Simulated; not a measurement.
# Scatterers in a linear Mg chain, part 2 of 3

Which defect blocks the current most, and in which spin?

DFT PBE, plane waves, PAW; relaxation of a chain's period (the session's first sound run).

So far. Step 3 (Bands of the perfect wire): At the computed energy nearest the Fermi level there are 0 channels a spin, and the thermal average gives 3.8e-4 G₀; the gap is 0.48 eV. Step 4 (Relaxation of the scattering region, 13 atoms, spin …): The largest force component on a free atom ends at 0.006 eV/Å, under the limit of 0.03. H ends nearest to Mg at 1.75 Å. 1 atom of the wire itself, hydrogen apart, moved by over 0.45 Å, up to 1.47 Å.

**5. Transmission between the leads, 13 atoms, spin none, defect H placed at the side, top site**

This step: DFT PBE, plane waves, PAW; transmission of a junction in a chain.

The cell is now read as a scatterer between two semi-infinite leads, named by two sites one period apart. The scattering states in its self-consistent potential are matched to the leads' states at each energy. One point across is taken, as for a wire in vacuum.

input.yaml reads:

```yaml
crystal:
  lattice:
    - [7.5, 0.0, 0.0]
    - [0.0, 7.5, 0.0]
    - [0.0, 0.0, 37.1614738221]
  atoms:
    - { symbol: Mg, position: [0.5, 0.5, 0.0] }
    - { symbol: Mg, position: [0.5, 0.5, 0.083333333] }
    - { symbol: Mg, position: [0.5, 0.5, 0.166666667] }
    - { symbol: Mg, position: [0.5, 0.5, 0.25] }
    - { symbol: Mg, position: [0.5, 0.4922127047, 0.3377328569] }
    - { symbol: Mg, position: [0.5, 0.5230647772, 0.4248635153] }
    - { symbol: Mg, position: [0.5, 0.6953792892, 0.5] }
    - { symbol: Mg, position: [0.5, 0.5230647772, 0.5751364847] }
    - { symbol: Mg, position: [0.5, 0.4922127047, 0.6622671431] }
    - { symbol: Mg, position: [0.5, 0.5, 0.75] }
    - { symbol: Mg, position: [0.5, 0.5, 0.833333333] }
    - { symbol: Mg, position: [0.5, 0.5, 0.916666667] }
    - { symbol: H, position: [0.5, 0.9284177466, 0.5] }
kpoints:
  mp_grid: { grid: [1, 1, 4] }
scf:
  occupations: { method: fermi_dirac, width: 0.05 }
hamiltonian:
  xc: pbe
output:
  transmission:
    e_range: [-2, 2]
    de: 0.035
    kmesh: [1, 1]
    reduced_basis: true
    leads: [[11, 0]]
  dos: { projected: true, e_range: [-4, 3] }
  write_potential: true
  write_density: true
  volumetric_format: npy
  elf: true
```

Launch:

```sh
$ dft run input.yaml --threads 4 --pin off --max-ram 8192MiB --backend cpu --events-out ev --progress --plain --runs-dir out
```

The job ended after 88 s (4 threads of Arm Neoverse V1, shared host; peak memory 3.2 GiB; 5.5 min of CPU time).

This step gave:

```
energy at zero smearing                                         : -23086.8614 eV
transmission at the energy nearest the Fermi level, one spin    : 0
step of the lead's Hamiltonian                                  : 10.4 meV
slowest decay in the lead at the energy nearest the Fermi level : 0.0335 Å⁻¹
conductance of the junction                                     : 4.85e-4 G₀
```

Transmission, one spin against energy, zero at the Fermi level:

energy (eV), transmission, one spin and a bar:
```
   -2.000       0.23 ####
   -1.790       0.17 ###
   -1.615       0.09 #
   -1.405       0.00 
   -1.195       0.03 
   -0.985       0.10 ##
   -0.810       0.17 ###
   -0.600       0.27 ####
   -0.390       0.45 #######
   -0.215       0.86 ##############
   -0.005       0.00 
    0.205       0.00 
    0.415       0.19 ###
    0.590       0.44 #######
    0.800       0.66 ###########
    1.010       1.10 ##################
    1.185       1.54 #########################
    1.395       1.64 ###########################
    1.605       1.73 ############################
    1.815       1.84 ##############################
```

Open channels of the lead, one spin against energy, zero at the Fermi level:

```
energy (eV)  open channels of the lead, one spin
     -2.000                                    1
     -1.790                                    1
     -1.615                                    1
     -1.405                                    1
     -1.195                                    1
     -0.985                                    1
     -0.810                                    1
     -0.600                                    1
     -0.390                                    1
     -0.215                                    1
     -0.005                                    0
      0.205                                    0
      0.415                                    3
      0.590                                    3
      0.800                                    3
      1.010                                    3
      1.185                                    3
      1.395                                    3
      1.605                                    3
      1.815                                    4
```

Projected DOS an atom over height of the atomic layer and energy from the Fermi level. Layers: Mg Mg Mg Mg Mg Mg Mg Mg Mg Mg Mg Mg (hydrogen named only where alone); broadened by a Gaussian of 0.15 eV, since few k-points sample the long cell.

Values in states/eV, 22 rows by 12 columns, each cell a mean:
```
0.03 0.04 0.08 0.11 0.10 0.10 0.13 0.10 0.10 0.11 0.08 0.04
0.06 0.07 0.10 0.12 0.12 0.12 0.17 0.12 0.12 0.12 0.10 0.07
0.23 0.22 0.19 0.15 0.11 0.11 0.17 0.11 0.11 0.15 0.19 0.22
0.23 0.21 0.19 0.14 0.11 0.11 0.18 0.11 0.11 0.14 0.19 0.21
0.04 0.04 0.04 0.03 0.03 0.03 0.04 0.03 0.03 0.03 0.04 0.04
0.03 0.04 0.04 0.05 0.05 0.05 0.10 0.05 0.05 0.05 0.04 0.04
0.13 0.13 0.13 0.13 0.10 0.09 0.25 0.09 0.10 0.13 0.13 0.13
0.27 0.26 0.24 0.21 0.13 0.08 0.38 0.08 0.13 0.21 0.24 0.26
0.13 0.14 0.16 0.17 0.14 0.07 0.25 0.07 0.14 0.17 0.16 0.14
0.02 0.09 0.27 0.42 0.44 0.22 0.27 0.22 0.44 0.42 0.27 0.09
0.16 0.14 0.16 0.26 0.41 0.30 0.27 0.30 0.41 0.26 0.16 0.14
0.47 0.34 0.11 0.11 0.57 0.67 0.35 0.67 0.57 0.11 0.11 0.34
0.17 0.36 0.46 0.17 0.33 0.82 0.32 0.82 0.33 0.17 0.46 0.36
0.28 0.27 0.43 0.37 0.16 0.74 0.24 0.74 0.16 0.37 0.43 0.27
0.63 0.26 0.27 0.69 0.14 0.71 0.23 0.71 0.14 0.69 0.27 0.26
0.26 0.54 0.27 0.51 0.51 0.60 0.25 0.60 0.51 0.51 0.27 0.54
0.44 0.47 0.52 0.36 1.00 0.57 0.30 0.57 1.00 0.36 0.52 0.47
0.49 0.57 0.51 0.55 1.26 0.47 0.37 0.47 1.26 0.55 0.51 0.57
0.72 0.61 0.50 1.05 0.98 0.62 0.91 0.62 0.98 1.05 0.50 0.61
0.93 0.79 1.15 1.18 0.66 0.75 1.16 0.75 0.66 1.18 1.15 0.79
1.29 1.47 1.46 0.76 0.23 0.17 0.23 0.17 0.23 0.76 1.46 1.47
0.73 0.67 0.46 0.17 0.03 0.01 0.01 0.01 0.03 0.17 0.46 0.67
```
Columns: height of the atomic layer (Å) from 0 to 34.1 (not evenly spaced); rows upwards: energy from the Fermi level (eV) from -3.98 to 1.47.

Valence density in the cb plane at fractional x = 0.500, with atoms of Mg and H within 0.2 Å of it. It is the smooth field of the valence electrons, not physical close to the nuclei.

Values in e/Å³, 11 rows by 16 columns, each cell a mean:
```
 0  0  0  0  0  0  0  0  1  0  0  0  0  0  0  0
 0  0  0  0  0  0  0  0  0  0  0  0  0  0  0  0
 0  0  0  0  0  0  0  1  4  0  0  0  0  0  0  0
 0  0  0  0  0  0  0  3 10  0  0  0  0  0  0  0
 0  0  2  0  0  7  0  0  0  0  4  3  0  1  2  0
 0  3 12  0  1 10  0  0  0  0  6  5  0  4 11  0
 0  0  1  0  0  0  0  0  0  0  0  0  0  0  1  0
 0  0  0  0  0  0  0  0  0  0  0  0  0  0  0  0
 0  0  0  0  0  0  0  0  0  0  0  0  0  0  0  0
 0  0  0  0  0  0  0  0  0  0  0  0  0  0  0  0
 0  0  0  0  0  0  0  0  0  0  0  0  0  0  0  0
```
Columns run along c (16.0 Å, from fractional 0.28 to 0.72 of the cell), rows up along b (7.5 Å). Atoms in or near the plane, at fractional coordinates: Mg at (0.34, 0.49), Mg at (0.42, 0.52), Mg at (0.50, 0.70), Mg at (0.58, 0.52), Mg at (0.66, 0.49), H at (0.50, 0.93).

ELF in the cb plane at fractional x = 0.500, with atoms of Mg and H within 0.2 Å of it. It is the smooth field of the valence electrons, not physical close to the nuclei.

Ten even steps from '0' (0.01 × 1e-1) to '9' (9.98 × 1e-1), each cell a mean:
```
00000000000000000279999999720000000000000000
00000000000000000159999999610000000000000000
10000011100000100137999997310010000011100000
22111222221112332123433343212332111122221112
54334455543334566531023201356664333455544334
76666667766555568871132321688655556677666666
88875335888752125893133313885212578886335788
89861001589821221597123217961221279961001589
79831332289713332299611159932333169821331289
69822323169713233189865689823323169713233179
69822333179812432289876789821342179713333189
89831231289851111599754579951110489831321389
89862112689874224787532257875224789962112689
87776446888776667764100014677666778886546777
65556667776555554310000000134555556777666555
33333455543322221000000000001222233455544333
11111233321110000000011100000000111233321111
00000111110000000002589862000000000111110000
00000000000000000038999998300000000000000000
00000000000000000279999999720000000000000000
```
Columns run along c (16.0 Å, from fractional 0.28 to 0.72 of the cell), rows up along b (7.5 Å). Atoms in or near the plane, at fractional coordinates: Mg at (0.34, 0.49), Mg at (0.42, 0.52), Mg at (0.50, 0.70), Mg at (0.58, 0.52), Mg at (0.66, 0.49), H at (0.50, 0.93).

Electrostatic potential energy in the cb plane at fractional x = 0.500, with atoms of Mg and H within 0.2 Å of it. With pseudopotentials it is smooth inside the atoms' cores, unlike the true potential.

Ten even steps from '0' (-57 eV) to '9' (3 eV), each cell a mean:
```
99999999999999999999984799999999999999999999
99999999999999999999972699999999999999999999
99999999999999999999988899999999999999999999
99999999999999999999887889999999999999999999
99999999999999999998742478999999999999999999
99999999999999999998600058999999999999999999
99999889999998888998610168998888999999889999
99998778899987557899854578987546899988778899
99986325899973004899988889984003789986226899
89984002789972003799999999983001789972003799
89984002789985125899999999986215899973003799
99987436899987778899999999988777899986446899
99998878999998888999999999999888999998778999
99999989999999999999999999999999999999899999
99999999999999999999999999999999999999999999
99999999999999999999999999999999999999999999
99999999999999999999999999999999999999999999
99999999999999999999999999999999999999999999
99999999999999999999999999999999999999999999
99999999999999999999999999999999999999999999
```
Columns run along c (16.0 Å, from fractional 0.28 to 0.72 of the cell; values clipped at the 3rd and 97th percentile), rows up along b (7.5 Å). Atoms in or near the plane, at fractional coordinates: Mg at (0.34, 0.49), Mg at (0.42, 0.52), Mg at (0.50, 0.70), Mg at (0.58, 0.52), Mg at (0.66, 0.49), H at (0.50, 0.93).

By hand: the program gives 6.6842 × 10^10 S/m² over the cell's cross-section of 56.25 Å² = 5.625 × 10^-19 m², so one cell conducts 3.760 × 10^-8 S. Divided by G0 = 2e²/h = 7.748 × 10^-5 S this is 4.9e-4 G0, a resistance of 26597 kΩ.

The conductance is 4.9e-4 G₀, with 0 channels a spin open in the lead; the transmission at the nearest energy alone would give 0 G₀, so T(E) varies within the thermal window. The lead's Hamiltonian steps by 10.4 meV, which the program lets pass, though it counts in the error estimate. The largest term of the program's error estimate is 72 %.

**6. Relaxing the junction, 14 atoms, spin none, defect HH set into the chain**

This step: DFT PBE, plane waves, PAW; relaxation of a junction in a chain, ends held.

System of this step: linear Mg chain, HH set into the chain. The cell holds 14 atoms: 12 Mg and 2 H. Its edges and angles: a = 7.500 Å, b = 7.500 Å, c = 38.657 Å, α = 90.0°, β = 90.0°, γ = 90.0°. Regions: held atoms, 7 atoms (7 Mg); free atoms, 7 atoms (5 Mg and 2 H). Vacuum lies along a and b. The structure's axis is c.

7 atoms at the defect are free to relax, while 7 stay where the perfect chain has them, so that the ends still repeat as a lead.

input.yaml reads:

```yaml
crystal:
  lattice:
    - [7.5, 0.0, 0.0]
    - [0.0, 7.5, 0.0]
    - [0.0, 0.0, 38.6568738221]
  atoms:
    - { symbol: Mg, position: [0.5, 0.5, 0.0] }
    - { symbol: Mg, position: [0.5, 0.5, 0.080109672] }
    - { symbol: Mg, position: [0.5, 0.5, 0.160219344] }
    - { symbol: Mg, position: [0.5, 0.5, 0.240329016] }
    - { symbol: Mg, position: [0.5, 0.5, 0.320438688] }
    - { symbol: Mg, position: [0.5, 0.5, 0.40054836] }
    - { symbol: Mg, position: [0.5, 0.5, 0.480658032] }
    - { symbol: Mg, position: [0.5, 0.5, 0.59945164] }
    - { symbol: Mg, position: [0.5, 0.5, 0.679561312] }
    - { symbol: Mg, position: [0.5, 0.5, 0.759670984] }
    - { symbol: Mg, position: [0.5, 0.5, 0.839780656] }
    - { symbol: Mg, position: [0.5, 0.5, 0.919890328] }
    - { symbol: H, position: [0.5, 0.5, 0.522927358] }
    - { symbol: H, position: [0.5, 0.5, 0.544915686] }
kpoints:
  mp_grid: { grid: [1, 1, 2] }
scf:
  occupations: { method: fermi_dirac, width: 0.05 }
hamiltonian:
  xc: pbe
relax:
  constraints: [{ sites: [0, 1, 2, 3, 9, 10, 11] }]
  f_tol: 0.03
  max_steps: 40
```

It took 56 s on 4 threads; peak memory 1.9 GiB; 3.6 min of CPU time.

Step by step:

```
step  energy less that of the first step (eV)  largest force component (eV/Å)
   1                                   0.0000                          2.5240
   2                                  -0.4010                          0.8920
   3                                  -0.4987                          0.0565
   4                                  -0.4992                          0.0419
   5                                  -0.5000                          0.0355
   6                                  -0.5022                          0.0579
   7                                  -0.5043                          0.0910
   8                                  -0.5243                          0.2351
   9                                  -0.5720                          0.4167
  10                                  -0.6569                          0.1985
  11                                  -0.6796                          0.0381
  12                                  -0.6808                          0.0086
  13                                  -0.6757                          0.1696
  14                                  -0.6808                          0.0016
```

Relaxation step 13 was tried and not accepted.

Forces are held to the 8 operations that the run works with; a distortion that breaks them can't arise in this run.

The atoms that moved most (Å):

```
atom     dx     dy      dz  length
 H14  0.000  0.000   0.737   0.737
 Mg7  0.000  0.000  -0.495   0.495
 H13  0.000  0.000  -0.408   0.408
 Mg8  0.000  0.000   0.350   0.350
 Mg6  0.000  0.000  -0.302   0.302
 Mg9  0.000  0.000   0.158   0.158
 Mg5  0.000  0.000  -0.145   0.145
```

This step gave:

```yaml
energy_at_zero_smearing: -23102.3076 eV
```

The largest force component on a free atom ends at 0.002 eV/Å, under the limit of 0.03. The first H ends nearest to Mg at 1.72 Å. 1 atom of the wire itself, hydrogen apart, moved by over 0.45 Å, up to 0.50 Å.

**7. The open system, 14 atoms, spin none, defect HH set into the chain**

This step: DFT PBE, plane waves, PAW; transmission of a junction in a chain.

The transmission is computed for this geometry in the same way.

input.yaml reads:

```yaml
crystal:
  lattice:
    - [7.5, 0.0, 0.0]
    - [0.0, 7.5, 0.0]
    - [0.0, 0.0, 38.6568738221]
  atoms:
    - { symbol: Mg, position: [0.5, 0.5, 0.0] }
    - { symbol: Mg, position: [0.5, 0.5, 0.080109672] }
    - { symbol: Mg, position: [0.5, 0.5, 0.160219344] }
    - { symbol: Mg, position: [0.5, 0.5, 0.240329016] }
    - { symbol: Mg, position: [0.5, 0.5, 0.3166884359] }
    - { symbol: Mg, position: [0.5, 0.5, 0.3927338923] }
    - { symbol: Mg, position: [0.5, 0.5, 0.4678524305] }
    - { symbol: Mg, position: [0.5, 0.5, 0.608508329] }
    - { symbol: Mg, position: [0.5, 0.5, 0.6836365071] }
    - { symbol: Mg, position: [0.5, 0.5, 0.759670984] }
    - { symbol: Mg, position: [0.5, 0.5, 0.839780656] }
    - { symbol: Mg, position: [0.5, 0.5, 0.919890328] }
    - { symbol: H, position: [0.5, 0.5, 0.5123743466] }
    - { symbol: H, position: [0.5, 0.5, 0.5639880687] }
kpoints:
  mp_grid: { grid: [1, 1, 4] }
scf:
  occupations: { method: fermi_dirac, width: 0.05 }
hamiltonian:
  xc: pbe
output:
  transmission:
    e_range: [-2, 2]
    de: 0.035
    kmesh: [1, 1]
    reduced_basis: true
    leads: [[11, 0]]
  dos: { projected: true, e_range: [-4, 3] }
  write_potential: true
  write_density: true
  volumetric_format: npy
```

Wall time 99 s (4 threads); peak memory 3.3 GiB.

Numbers from this step:

- energy at zero smearing: -23102.3082 eV
- step of the lead's Hamiltonian: 5.9 meV
- slowest decay in the lead at the energy nearest the Fermi level: 0.0184 Å⁻¹
- conductance of the junction: 0.003177 G₀

Transmission, one spin against energy, zero at the Fermi level:

```
energy (eV)  transmission, one spin
      -2.00                   0.659
      -1.90                   0.640
      -1.79                   0.622
      -1.69                   0.602
      -1.58                   0.577
      -1.48                   0.546
      -1.37                   0.507
      -1.23                   0.442
      -1.12                   0.387
      -1.02                   0.332
      -0.92                   0.280
      -0.81                   0.235
      -0.70                   0.196
      -0.60                   0.164
      -0.49                   0.138
      -0.39                   0.115
      -0.28                  0.0938
      -0.18                  0.0687
      -0.07                  0.0246
      -0.01                       0
       0.07                       0
       0.17                       0
       0.28                       0
       0.38                       0
       0.48                  0.0143
       0.59                  0.0559
       0.69                  0.0795
       0.80                  0.0988
       0.91                   0.118
       1.01                   0.138
       1.11                   0.162
       1.22                   0.191
       1.36                   0.240
       1.47                   0.289
       1.57                   0.358
       1.68                   0.548
       1.75                   0.379
       1.78                   0.216
       1.89                   0.612
       1.99                   0.760
```

Open channels of the lead, one spin against energy, zero at the Fermi level:

```
energy (eV)  open channels of the lead, one spin
     -2.000                                    1
     -1.895                                    1
     -1.790                                    1
     -1.685                                    1
     -1.615                                    1
     -1.510                                    1
     -1.405                                    1
     -1.300                                    1
     -1.195                                    1
     -1.090                                    1
     -0.985                                    1
     -0.915                                    1
     -0.810                                    1
     -0.705                                    1
     -0.600                                    1
     -0.495                                    1
     -0.390                                    1
     -0.285                                    1
     -0.215                                    1
     -0.110                                    1
     -0.005                                    0
      0.100                                    0
      0.205                                    0
      0.310                                    0
      0.415                                    0
      0.485                                    3
      0.590                                    3
      0.695                                    3
      0.800                                    3
      0.905                                    3
      1.010                                    3
      1.115                                    3
      1.185                                    3
      1.290                                    3
      1.395                                    3
      1.500                                    3
      1.605                                    3
      1.710                                    3
      1.815                                    4
      1.885                                    4
```

Projected DOS an atom over height of the atomic layer and energy from the Fermi level. Layers: Mg Mg Mg Mg Mg Mg Mg H H Mg Mg Mg Mg Mg (hydrogen named only where alone); broadened by a Gaussian of 0.15 eV, since few k-points sample the long cell.

Ten even steps from '_' (0.00 states/eV) to '@' (1.52 states/eV), each cell a mean:
```
______......::..__::......__
____________..____..________
::::::........____........::
::........__..____..........
____________________________
____________________________
____________________________
____________..____..________
......______........______..
::::..______........______::
____::::..__......____..::::
....::--..__..::....__..--::
::::__::::..__::::__..--::__
::::....::..__..::__..--....
..::--..::::__::::__::::..==
::::--::..--..::::..::::--::
--::----..--..::::..::::==::
==------::--::::::::::--==--
==++++==::----..::------++++
######++--==--..::::====++%%
****++##@@**::::..::@@@@****
....::**@@##..__..::**++::..
```
Columns: height of the atomic layer (Å) from 0 to 35.6 (not evenly spaced); rows upwards: energy from the Fermi level (eV) from -3.98 to 1.47.

The conductance is 0.00318 G₀, with 0 channels a spin open in the lead; the transmission at the nearest energy alone would give 0 G₀, so T(E) varies within the thermal window. The lead's Hamiltonian steps by 5.9 meV, which the program lets pass, though it counts in the error estimate. The largest term of the program's error estimate is 100 %.

[end of part 2 of 3]

[Logs are printed without paths, hosts, clocks, repeated set-up lines and the standing remarks that a program may print on its own settings, such as how far it seeks lower states.]

[Hosts, paths, dates, database ids (printed as entryN), source tags and the programs' standing remarks are cut or masked in the printed files.]
